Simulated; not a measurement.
# Static equation of state of random alloy of the diamond Si-Ge line, x = 0.25 (64 atoms)

The cell holds 64 atoms: 48 Si and 16 Ge. Cell: a = 11.094 Å, b = 11.091 Å, c = 11.092 Å, α = 90.0°, β = 90.0°, γ = 90.0°. It derives from Si (diamond Si-Ge) and Ge, repeated 2×2×2. The starting structure: Diamond Si-Ge: 64 atoms, 16 of 64 Si sites given to Ge at random, cell and internal coordinates interpolated linearly between the end members (Vegard's rule); not relaxed, displaced by a Gaussian of 0.02 Å. Lattice constants are starting values near those of PBE.

Calculated with an electronic-structure code: Kohn-Sham DFT, PBE, PAW (set soft_2), plane waves; cutoff 420 eV, Γ point, fermi-dirac smearing of 0.025 eV. Cell and atoms were relaxed first, to V0 = 21.326 Å³ an atom at a residual P0 = -0.009 GPa. The cell was then scaled evenly, and the atoms were relaxed at each volume.

| volume (Å³/atom) | pressure (GPa) |
| --- | --- |
| 19.193 | 10.93 |
| 20.046 | ? |
| 20.686 | 2.690 |
| 21.965 | -2.304 |
| 22.605 | -4.254 |

**Question.** Fit the third-order Birch–Murnaghan equation to the rows given and interpolate to the withheld row.

**Working.**

Take the Eulerian strain f = ½[(V0/V)^(2/3) − 1] and the normalised pressure F = (P − P0) / [3f(1 + 2f)^(5/2)]. The third-order Birch–Murnaghan equation is then the line F = B0 + (3/2)B0(B′ − 4) f, so u = f and v = F.

```
      u = f  v = F (GPa)
  0.0363833      84.0987
  0.0102569      83.3631
-0.00975648      82.3700
 -0.0190505      81.8691
```

With n = 4: mean u = 0.00445831, mean v = 82.9252, Σ(u − ū)² = 0.0018076, Σ(u − ū)(v − v̄) = 0.072721. Slope b = 0.072721 / 0.0018076 = 40.232; intercept a = v̄ − b ū = 82.746.

So B0 = a = 82.7 GPa and B′ = 4 + 2b/(3a) = 4.32. At the withheld volume f = 0.02106, F = a + b f = 83.59 GPa, and P = P0 + 3f(1 + 2f)^(5/2) F.

Prediction at 20.046: 5.846 GPa. The run gave 5.853 GPa, so the fit is low by 0.0074 GPa (0.13 % of the value).

B′ = 4.3 lies in the range of 3 to 6 that is common for dense crystals. Among the rows given, the largest miss of the fit is at 19.193, by 0.014 GPa (0.095 % of the range of the table).

Limits: Static cells at zero temperature; the cell shape is held. The program notes that the SCF threshold of these relaxations is loose for the stress. Only the Γ point is sampled, in a cell whose shortest periodic width is 11 Å.

Measured cost of this study's runs, whether or not they are used above (PBE, Si3Ge, 64 atoms, k-mesh 1×1×1, cutoff 420 eV), all on 4 threads of Arm Neoverse V2, shared host:

| run | runs | wall time |
| --- | --- | --- |
| SCF and DOS | 1 | 13 s |
| relaxation of atoms | 5 | 16 to 17 s each |

[Logs are printed without paths, hosts, clocks, repeated set-up lines and the standing remarks that a program may print on its own settings, such as how far it seeks lower states.]

[Hosts, paths, dates, database ids (printed as entryN), source tags and the programs' standing remarks are cut or masked in the printed files.]
